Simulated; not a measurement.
# Simulated STM of Al(310)

What would an STM show on Al(310) at several biases?

Method: plane-wave DFT, PBE, built-in PAW, in the first sound run; inputs show where later runs differ.

### 1. Starting point

The cell holds 15 atoms: 15 Al. Its edges and angles: a = 4.050 Å, b = 6.404 Å, c = 25.965 Å, α = 90.0°, β = 90.0°, γ = 90.0°. Vacuum lies along c.

### 2. Relaxing the slab

The structure is relaxed first, because levels and dipoles at a surface follow the positions of the outer atoms.

Input file input.yaml:

```yaml
crystal:
  lattice:
    - [4.05, 0.0, 0.0]
    - [0.0, 6.40361226, 0.0]
    - [0.0, 0.0, 25.9650571666]
  atoms:
    - { symbol: Al, position: [0.5, 0.9, 0.3273630382] }
    - { symbol: Al, position: [0.0, 0.2, 0.3520254613] }
    - { symbol: Al, position: [0.5, 0.5, 0.3766878844] }
    - { symbol: Al, position: [0.0, 0.8, 0.4013503075] }
    - { symbol: Al, position: [0.5, 0.1, 0.4260127306] }
    - { symbol: Al, position: [0.0, 0.4, 0.4506751538] }
    - { symbol: Al, position: [0.5, 0.7, 0.4753375769] }
    - { symbol: Al, position: [0.0, 0.0, 0.5] }
    - { symbol: Al, position: [0.5, 0.3, 0.5246624231] }
    - { symbol: Al, position: [0.0, 0.6, 0.5493248462] }
    - { symbol: Al, position: [0.5, 0.9, 0.5739872694] }
    - { symbol: Al, position: [0.0, 0.2, 0.5986496925] }
    - { symbol: Al, position: [0.5, 0.5, 0.6233121156] }
    - { symbol: Al, position: [0.0, 0.8, 0.6479745387] }
    - { symbol: Al, position: [0.5, 0.1, 0.6726369618] }
kpoints:
  mp_grid: { grid: [7, 5, 1] }
hamiltonian:
  xc: pbe
scf:
  occupations: { method: fermi_dirac, width: 0.1 }
  convergence: { dr2_threshold: 1.0e-08 }
efield:
  axis: 3
  dipole_correction: true
  ramp_position: 0.97
  ramp_width: 0.06
relax:
  f_tol: 0.015
  max_steps: 90
  constraints: [{ sites: [0, 1, 2, 3, 4] }]
output:
  write_potential: true
  write_density: true
  volumetric_format: npy
```

On the command line:

```bash
> dft run input.yaml --threads 2 --pin off --max-ram 3072MiB --backend cpu --events-out ev --progress --plain --runs-dir out
```

Numbers of over 12 decimals in the logs are rounded to 6 here.

The log of the run:

```text
Engine: dft, aarch64-unknown-linux-gnu
Pseudopotentials: kind: paw
Pseudopotential: Al, paw, valence charge 3, recommended cutoff 420 eV (normal), Al.paw
Functional definition: PBE
  parameter kappa = 0.804
  parameter beta = 0.066725
  exchange = pbe_x(kappa = kappa, mu = beta*pi^2/3)
  correlation = pbe_c(beta = beta)
Crystal: 15 atoms, lattice volume = 673.394 Å³
Basis set: ecut = 420 eV, 13203 PW (Γ), exchange–correlation on 60×90×360 points (8 copies of the dense FFT grid, shifted against one another)
Bands: 38, of which v1, the nominal top of the filled ones, is band 23 counted from 1 (22 counted from 0)
Symmetry: 2 space group operations
k-points: 12 of 35 (time reversal used)
Non-local potential: Al, projectors of the file, l = 0: 2, l = 1: 2, l = 2: 1
PAW form: soft (Blöchl's): semilocal exchange-correlation on the pseudo side does not see the compensation charge
PAW one-centre angular grid: Al, 110 points (default); XC on 64 Gauss nodes
Initial density: superposition of atomic densities (neutral atoms: chi_scale 0, normalization atom), corrected by the library's trained network
Initial wavefunctions: pseudopotential atomic-orbital guess
Functional: x = pbe(κ = 0.804, μ = 0.219515), c = pbe(β = 0.066725)
SCF iter   1: F=—  HF=-8059.290384 eV  |F-HF|=—  |Δ(HF+E_count)|=         —  Δρ=9.18e-4  dr2=1.69e-2  ethr=1.77e-3  p=0.000 e·Å  D=9.08e-15 V/Å  ΔV_dip=-0.00 eV  dr2_dipole=7.13e-9  V_vac-E_F(+/−)=4.08/4.08 eV  ⟨swp⟩=11.2  Hψ=3047  notcnv=0  defer=3
efield: sawtooth ramp at fractional position 0.9700 (set: `efield.ramp_position`, or a place that a band, a saddle search or an elastic batch's reference lends), width 0.0600; the density the first Hamiltonian is built on has a dipole p = 0.000 e·Å; the dipole correction subtracts the counter field D = 9.08e-15 V/Å, which shifts the + side's vacuum level by -0.00 eV against the − side's; the planar-averaged density in the ramp window peaks in size at 1.0e-5 e/Å³
preconditioner: auto → LDOS  [metal: Δε(μ)=0.016 eV  Ē_g=6.180 eV  σ=0.100 eV  W_gap=0.04  n_scr=50 (ndim 8)  ℏωp=9.6 eV  f_vac=0.505  D(μ)=6.73/eV (n_scr^D=24)  β→1.0]
SCF iter   2: F=—  HF=-8059.292085 eV  |F-HF|=—  |Δ(HF+E_count)|=   1.70e-3  Δρ=2.29e-4  dr2=1.56e-3  ethr=3.76e-5  p=-0.000 e·Å  D=-9.54e-6 V/Å  ΔV_dip=0.00 eV  dr2_dipole=1.00e-8  V_vac-E_F(+/−)=4.20/4.20 eV  ⟨swp⟩=2.1  Hψ=897  notcnv=0  defer=8
SCF iter   3: F=—  HF=-8059.292159 eV  |F-HF|=—  |Δ(HF+E_count)|=   7.43e-5  Δρ=6.29e-5  dr2=7.00e-5  ethr=3.46e-6  p=-0.000 e·Å  D=-2.36e-6 V/Å  ΔV_dip=0.00 eV  dr2_dipole=1.05e-10  V_vac-E_F(+/−)=4.19/4.19 eV  ⟨swp⟩=2.6  Hψ=731  notcnv=0  defer=8
SCF iter   4: F=—  HF=-8059.292149 eV  |F-HF|=—  |Δ(HF+E_count)|=   1.04e-5  Δρ=1.96e-5  dr2=6.06e-6  ethr=1.56e-7  p=-0.000 e·Å  D=-5.14e-7 V/Å  ΔV_dip=0.00 eV  dr2_dipole=2.34e-13  V_vac-E_F(+/−)=4.19/4.19 eV  ⟨swp⟩=2.3  Hψ=797  notcnv=0  defer=8
SCF iter   5: F=—  HF=-8059.292169 eV  |F-HF|=—  |Δ(HF+E_count)|=   1.99e-5  Δρ=4.22e-6  dr2=3.71e-7  ethr=1.35e-8  p=-0.000 e·Å  D=-1.21e-7 V/Å  ΔV_dip=0.00 eV  dr2_dipole=1.60e-12  V_vac-E_F(+/−)=4.19/4.19 eV  ⟨swp⟩=2.2  Hψ=725  notcnv=0  defer=8
SCF iter   6: F=-8059.292169 eV  HF=-8059.292169 eV  |F-HF|=2.39e-8  |Δ(HF+E_count)|=   2.72e-7  Δρ=8.94e-7  dr2=9.45e-9  ethr=2.22e-11  p=-0.000 e·Å  D=-2.12e-8 V/Å  ΔV_dip=0.00 eV  dr2_dipole=2.33e-16  V_vac-E_F(+/−)=4.19/4.19 eV  ⟨swp⟩=9.1  Hψ=3503  notcnv=0
SCF 1 converged in 6 iterations: F = -8059.292169 eV  dr2 = 9.45e-9
  greatest PAW one-centre occupation: 0.505 electrons in one spin orbital (limit 2), on the Al atom at site 14 (counted from 0), in its partial waves of l = 0
relax step   1: F+E_penalty+E_count = -8059.29216892 eV  Δ(F+E_penalty+E_count) = +0.000e0 eV  max|allowed force component| = 3.587e-1 eV/Å  Δτ_max = 0.0000 Å  (6 SCF iters, accepted)
Initial density: handed on by an earlier stage of this run
Initial wavefunctions: those handed on with the density
iter 1 solved again at ethr=1.84e-4 eV; its pass at ethr=3.10e-3 eV (dr2=8.28e-2 eV) is discarded
SCF iter   1: F=—  HF=-8059.357691 eV  |F-HF|=—  |Δ(HF+E_count)|=         —  Δρ=1.84e-3  dr2=1.12e-1  ethr=1.84e-4  p=-0.000 e·Å  D=-2.11e-8 V/Å  ΔV_dip=0.00 eV  dr2_dipole=2.34e-2  V_vac-E_F(+/−)=4.19/4.19 eV  ⟨swp⟩=2.2  Hψ=2120  notcnv=0  defer=11
efield: sawtooth ramp at fractional position 0.9700 (set: `efield.ramp_position`, or a place that a band, a saddle search or an elastic batch's reference lends), width 0.0600; the density the first Hamiltonian is built on has a dipole p = -0.000 e·Å; the dipole correction subtracts the counter field D = -2.11e-8 V/Å, which shifts the + side's vacuum level by +0.00 eV against the − side's; the planar-averaged density in the ramp window peaks in size at 5.7e-8 e/Å³
eigensolver tolerance schedule calibrated: the retry pair's looser diagonalisation under-reported the residual by θ = 0.26 (0.21/decade); ethr = c·dr2/N_el runs at the constant in force after the calibration composes with the one it found (an armed cap, an earlier calibration), c = 2.2e-2
preconditioner: auto → LDOS  [metal: Δε(μ)=0.011 eV  Ē_g=6.177 eV  σ=0.100 eV  W_gap=0.03  n_scr=50 (ndim 8)  ℏωp=9.6 eV  f_vac=0.504  D(μ)=6.63/eV (n_scr^D=24)  β→1.0]
SCF iter   2: F=—  HF=-8059.346487 eV  |F-HF|=—  |Δ(HF+E_count)|=   1.12e-2  Δρ=4.86e-4  dr2=3.57e-3  ethr=5.47e-5  p=-0.001 e·Å  D=-2.49e-4 V/Å  ΔV_dip=0.01 eV  dr2_dipole=8.28e-6  V_vac-E_F(+/−)=4.20/4.19 eV  ⟨swp⟩=2.2  Hψ=677  notcnv=0  defer=11
SCF iter   3: F=—  HF=-8059.346471 eV  |F-HF|=—  |Δ(HF+E_count)|=   1.60e-5  Δρ=1.41e-4  dr2=7.45e-4  ethr=1.74e-6  p=-0.001 e·Å  D=-2.37e-4 V/Å  ΔV_dip=0.01 eV  dr2_dipole=8.63e-5  V_vac-E_F(+/−)=4.20/4.19 eV  ⟨swp⟩=2.8  Hψ=858  notcnv=0  defer=11
SCF iter   4: F=—  HF=-8059.346422 eV  |F-HF|=—  |Δ(HF+E_count)|=   4.84e-5  Δρ=4.33e-5  dr2=7.12e-5  ethr=3.63e-7  p=-0.000 e·Å  D=-1.20e-4 V/Å  ΔV_dip=0.00 eV  dr2_dipole=9.75e-6  V_vac-E_F(+/−)=4.19/4.19 eV  ⟨swp⟩=2.2  Hψ=717  notcnv=0  defer=11
SCF iter   5: F=—  HF=-8059.346376 eV  |F-HF|=—  |Δ(HF+E_count)|=   4.65e-5  Δρ=9.14e-6  dr2=2.41e-6  ethr=3.47e-8  p=-0.000 e·Å  D=-8.48e-5 V/Å  ΔV_dip=0.00 eV  dr2_dipole=1.66e-7  V_vac-E_F(+/−)=4.19/4.19 eV  ⟨swp⟩=2.8  Hψ=881  notcnv=0  defer=11
SCF iter   6: F=—  HF=-8059.346396 eV  |F-HF|=—  |Δ(HF+E_count)|=   1.99e-5  Δρ=1.84e-6  dr2=6.08e-8  ethr=1.17e-9  p=-0.000 e·Å  D=-6.24e-5 V/Å  ΔV_dip=0.00 eV  dr2_dipole=2.44e-9  V_vac-E_F(+/−)=4.19/4.19 eV  ⟨swp⟩=2.4  Hψ=802  notcnv=0  defer=11
[...]
SCF iter   4: F=—  HF=-8059.322668 eV  |F-HF|=—  |Δ(HF+E_count)|=   1.51e-5  Δρ=3.13e-5  dr2=1.07e-5  ethr=8.01e-7  p=0.003 e·Å  D=8.03e-4 V/Å  ΔV_dip=-0.02 eV  dr2_dipole=6.21e-8  V_vac-E_F(+/−)=4.17/4.19 eV  ⟨swp⟩=2.8  Hψ=805  notcnv=0  defer=12
SCF iter   5: F=—  HF=-8059.322694 eV  |F-HF|=—  |Δ(HF+E_count)|=   2.61e-5  Δρ=8.23e-6  dr2=6.65e-7  ethr=2.38e-8  p=0.003 e·Å  D=8.28e-4 V/Å  ΔV_dip=-0.02 eV  dr2_dipole=2.71e-8  V_vac-E_F(+/−)=4.17/4.19 eV  ⟨swp⟩=2.2  Hψ=755  notcnv=0  defer=12
SCF iter   6: F=—  HF=-8059.322713 eV  |F-HF|=—  |Δ(HF+E_count)|=   1.88e-5  Δρ=1.84e-6  dr2=4.86e-8  ethr=1.48e-9  p=0.003 e·Å  D=8.29e-4 V/Å  ΔV_dip=-0.02 eV  dr2_dipole=3.66e-9  V_vac-E_F(+/−)=4.17/4.19 eV  ⟨swp⟩=2.2  Hψ=770  notcnv=0  defer=12
SCF iter   7: F=-8059.322713 eV  HF=-8059.322713 eV  |F-HF|=9.57e-9  |Δ(HF+E_count)|=   7.72e-8  Δρ=4.34e-7  dr2=2.24e-9  ethr=2.22e-11  p=0.003 e·Å  D=8.28e-4 V/Å  ΔV_dip=-0.02 eV  dr2_dipole=1.47e-12  V_vac-E_F(+/−)=4.17/4.19 eV  ⟨swp⟩=10.2  Hψ=2973  notcnv=0
SCF 3 converged in 7 iterations: F = -8059.322713 eV  dr2 = 2.24e-9
relax step   3: F+E_penalty+E_count = -8059.32271279 eV  Δ(F+E_penalty+E_count) = +2.368e-2 eV  max|allowed force component| = 2.469e-1 eV/Å  Δτ_max = 0.2000 Å  (7 SCF iters, rejected (line search))
[...]
relax step   4: F+E_penalty+E_count = -8059.35025115 eV  Δ(F+E_penalty+E_count) = -3.855e-3 eV  max|allowed force component| = 1.738e-2 eV/Å  Δτ_max = 0.0719 Å  (7 SCF iters, accepted)
SCF iter   1: F=—  HF=-8059.350478 eV  |F-HF|=—  |Δ(HF+E_count)|=         —  Δρ=1.48e-4  dr2=6.27e-4  ethr=7.70e-6  p=0.000 e·Å  D=9.62e-5 V/Å  ΔV_dip=-0.00 eV  dr2_dipole=1.93e-6  V_vac-E_F(+/−)=4.19/4.19 eV  ⟨swp⟩=2.0  Hψ=1093  notcnv=0  defer=11
efield: sawtooth ramp at fractional position 0.9700 (set: `efield.ramp_position`, or a place that a band, a saddle search or an elastic batch's reference lends), width 0.0600; the density the first Hamiltonian is built on has a dipole p = 0.000 e·Å; the dipole correction subtracts the counter field D = 9.62e-5 V/Å, which shifts the + side's vacuum level by -0.00 eV against the − side's; the planar-averaged density in the ramp window peaks in size at 6.5e-8 e/Å³
preconditioner: auto → LDOS  [metal: Δε(μ)=0.022 eV  Ē_g=6.183 eV  σ=0.100 eV  W_gap=0.05  n_scr=50 (ndim 8)  ℏωp=9.6 eV  f_vac=0.506  D(μ)=6.56/eV (n_scr^D=24)  β→1.0]
SCF iter   2: F=—  HF=-8059.350383 eV  |F-HF|=—  |Δ(HF+E_count)|=   9.56e-5  Δρ=4.07e-5  dr2=2.27e-5  ethr=1.39e-6  p=0.000 e·Å  D=3.73e-5 V/Å  ΔV_dip=-0.00 eV  dr2_dipole=1.99e-8  V_vac-E_F(+/−)=4.19/4.19 eV  ⟨swp⟩=2.6  Hψ=773  notcnv=0  defer=11
SCF iter   3: F=—  HF=-8059.350398 eV  |F-HF|=—  |Δ(HF+E_count)|=   1.52e-5  Δρ=1.02e-5  dr2=3.43e-6  ethr=5.05e-8  p=0.000 e·Å  D=1.29e-4 V/Å  ΔV_dip=-0.00 eV  dr2_dipole=3.59e-7  V_vac-E_F(+/−)=4.19/4.19 eV  ⟨swp⟩=2.3  Hψ=758  notcnv=0  defer=11
SCF iter   4: F=—  HF=-8059.350417 eV  |F-HF|=—  |Δ(HF+E_count)|=   1.93e-5  Δρ=2.08e-6  dr2=1.04e-7  ethr=7.62e-9  p=0.000 e·Å  D=1.15e-4 V/Å  ΔV_dip=-0.00 eV  dr2_dipole=8.31e-12  V_vac-E_F(+/−)=4.19/4.19 eV  ⟨swp⟩=2.7  Hψ=732  notcnv=0  defer=11
SCF iter   5: F=-8059.350417 eV  HF=-8059.350417 eV  |F-HF|=7.92e-9  |Δ(HF+E_count)|=   8.94e-8  Δρ=5.83e-7  dr2=6.04e-9  ethr=2.22e-11  p=0.000 e·Å  D=1.18e-4 V/Å  ΔV_dip=-0.00 eV  dr2_dipole=1.52e-10  V_vac-E_F(+/−)=4.19/4.19 eV  ⟨swp⟩=10.3  Hψ=2985  notcnv=0
SCF 5 converged in 5 iterations: F = -8059.350417 eV  dr2 = 6.04e-9
relax step   5: F+E_penalty+E_count = -8059.35041718 eV  Δ(F+E_penalty+E_count) = -1.660e-4 eV  max|allowed force component| = 4.692e-3 eV/Å  Δτ_max = 0.0124 Å  (5 SCF iters, accepted)
NSCF: frozen V_eff on 12 k-points
the band table was solved once a step of the walk had ended and its energy, with any forces and stress, was formed, with the checks that follow a solve (2971 applications of the Hamiltonian). They found nothing against the state; the energy, forces and stress were not computed again (output.eigenvalues in the input reference)
SCF converged after 5 iterations
Free energy (F): -8059.350417 eV
Harris-Foulkes:  -8059.350417 eV  (|F-HF|=7.92e-9)
Internal energy: -8059.137814 eV  (E = F + TS)
E sigma→0 (E₀):  -8059.244115 eV
Entropy (-TS):   -0.212603 eV (-14.174 meV/atom)
Fermi energy:    0.326864 eV
Dipole field:    D = 0.000127 V/Å  (p = 0.000472 e·Å, saw-weighted, corrected)
Work function:   Φ+ = 4.1854 eV   Φ− = 4.1887 eV
Levels:          The Fermi level and band energies are counted from a zero that moves with the ramp; work functions are not
--- Per-component energies (eV) ---
  E_band       = -169.520786
  E_kinetic    = 323.304217
  E_local      = -11725.768115  (includes V_loc(G=0)·N_el)
  E_nonlocal   = 157.385344
  E_hartree    = 5775.180449
  E_xc         = -585.630765
  E_vxc        = -420.341658  (∫ρ·V_xc dr)
  E_paw        = -7009.418937  (= ΣΔE_a)
  E_vpaw       = -54.462922  (= ΣTr[D̂ρ^β])
  E_aug_tail   = -0.000032  (compensation charges beyond the density's cutoff)
  E_efield     = 0.000000  (sawtooth field / dipole correction)
  E_vefield    = -0.000052  (∫n·V_field dr)
  E_ewald      = 5005.810025
  E_smearing   = -0.212603  (= −TS)
  E_closure    = 0.000000  (closes the sum)
  Σ components = -8059.350417   (vs F -8059.350417, Δ=0.00e0)
--- Forces (eV/Å), atoms counted from 1 ---
  atom   1  Al     0.00000000     0.14746902     0.36092348
  atom   2  Al     0.00000000    -0.11834973    -0.09186171
  atom   3  Al     0.00000000     0.06481881    -0.22424940
  atom   4  Al     0.00000000    -0.02946154    -0.02723986
  atom   5  Al     0.00000000    -0.06133857    -0.01653051
  atom   6  Al     0.00000000    -0.00148072     0.00372788
  atom   7  Al     0.00000000     0.00074398     0.00299372
  atom   8  Al     0.00000000    -0.00174923     0.00456808
  atom   9  Al     0.00000000    -0.00180953     0.00005645
  atom  10  Al     0.00000000     0.00115761    -0.00280675
  atom  11  Al     0.00000000     0.00187911     0.00251114
  atom  12  Al     0.00000000    -0.00424627    -0.00370814
  atom  13  Al     0.00000000    -0.00008523    -0.00247696
  atom  14  Al     0.00000000     0.00153018    -0.00469222
  atom  15  Al     0.00000000     0.00091876    -0.00121469
  max |Σ_I F_I| component: 3.37e-6 eV/Å
--- Band table (eV; the first three rows and the last of 12) ---
  k-point 0: bands = [... 19 lower, 0.1997, 0.2514, 1.0960, 1.1245, 1.2580, 1.7477, 1.7819, 2.0941, ... 11 higher]
  k-point 1: bands = [... 19 lower, 0.2976, 0.3646, 0.7400, 0.8640, 1.1095, 1.2691, 1.4223, 1.8458, ... 11 higher]
  k-point 2: bands = [... 19 lower, -0.1677, -0.0241, 0.3493, 0.5902, 0.6677, 0.7763, 1.0766, 1.3550, ... 11 higher]
  k-point 11: bands = [... 19 lower, -0.7125, -0.4081, -0.1851, 0.0341, 0.2710, 0.3241, 0.8548, 0.9215, ... 11 higher]
--- Relaxed structure (5 steps of the walk, 4 accepted, 0 SCFs on fresh bases) ---
  F+E_penalty+E_count = -8059.35041718 eV   max|allowed force component| = 4.692e-3 eV/Å
  atoms:
    - { symbol: Al, position: [0.5, 0.9, 0.327363] }
    - { symbol: Al, position: [0.0, 0.2, 0.3520254613] }
    - { symbol: Al, position: [0.5, 0.5, 0.3766878844] }
    - { symbol: Al, position: [0.0, 0.8, 0.4013503075] }
    - { symbol: Al, position: [0.5, 0.1, 0.426013] }
    - { symbol: Al, position: [0.0, 0.399657, 0.450822] }
    - { symbol: Al, position: [0.5, 0.693469, 0.476104] }
    - { symbol: Al, position: [0.0, -0.00848959, 0.499945] }
    - { symbol: Al, position: [0.5, 0.289431, 0.525247] }
    - { symbol: Al, position: [0.0, 0.581885, 0.551564] }
    - { symbol: Al, position: [0.5, 0.879060, 0.573426] }
    - { symbol: Al, position: [0.0, 0.183398, 0.598679] }
    - { symbol: Al, position: [0.5, 0.480012, 0.628351] }
    - { symbol: Al, position: [0.0, 0.782956, 0.649791] }
    - { symbol: Al, position: [0.5, 0.070793, 0.667910] }
```

It took 2.4 min on 2 threads of Arm Neoverse N1, shared host; peak memory 0.81 GiB.

Relaxation path:

```csv
step,energy less that of the first step (eV),largest force component (eV/Å)
1,0.0000,0.3587
2,-0.0542,0.0597
3,-0.0305,0.2469
4,-0.0581,0.0174
5,-0.0582,0.0047
```

Relaxation step 3 was tried and not accepted.

The run keeps the 2 symmetry operations that it works with, so distortions that break them were not tested.

The atoms that moved most (Å):

```csv
atom,dx,dy,dz,length
Al15,0.000,-0.187,-0.123,0.224
Al13,0.000,-0.128,0.131,0.183
Al11,0.000,-0.134,-0.015,0.135
Al10,0.000,-0.116,0.058,0.130
Al14,0.000,-0.109,0.047,0.119
Al12,0.000,-0.106,0.001,0.106
Al9,0.000,-0.068,0.015,0.069
Al8,0.000,-0.054,-0.001,0.054
```

Final coordinates:

```cif
data_structure
_symmetry_space_group_name_H-M 'P 1'
_symmetry_Int_Tables_number 1
_cell_length_a 4.0500
_cell_length_b 6.4036
_cell_length_c 25.9651
_cell_angle_alpha 90.000
_cell_angle_beta 90.000
_cell_angle_gamma 90.000
_cell_volume 673.39
loop_
_atom_site_label
_atom_site_type_symbol
_atom_site_fract_x
_atom_site_fract_y
_atom_site_fract_z
_atom_site_occupancy
Al1 Al 0.50000 0.90000 0.32736 1
Al2 Al 0.00000 0.20000 0.35203 1
Al3 Al 0.50000 0.50000 0.37669 1
Al4 Al 0.00000 0.80000 0.40135 1
Al5 Al 0.50000 0.10000 0.42601 1
Al6 Al 0.00000 0.39966 0.45082 1
Al7 Al 0.50000 0.69347 0.47610 1
Al8 Al 0.00000 0.99151 0.49994 1
Al9 Al 0.50000 0.28943 0.52525 1
Al10 Al 0.00000 0.58189 0.55156 1
Al11 Al 0.50000 0.87906 0.57343 1
Al12 Al 0.00000 0.18340 0.59868 1
Al13 Al 0.50000 0.48001 0.62835 1
Al14 Al 0.00000 0.78296 0.64979 1
Al15 Al 0.50000 0.07079 0.66791 1
```

Numbers from this step:

- energy at zero smearing: -8059.2441 eV
- work function, upper face: 4.185 eV
- dipole along the normal: 4.72e-4 e·Å

The relaxation took 5 steps and lowered the energy by 0.058 eV; the largest force on the free atoms ends at 0.0047 eV/Å.

The work function of the upper face is 4.19 eV.

(Part 1 of 3 ends here.)

[Logs are printed without paths, hosts, clocks, repeated set-up lines and the standing remarks that a program may print on its own settings, such as how far it seeks lower states.]

[Hosts, paths, dates, database ids (printed as entryN), source tags and the programs' standing remarks are cut or masked in the printed files.]
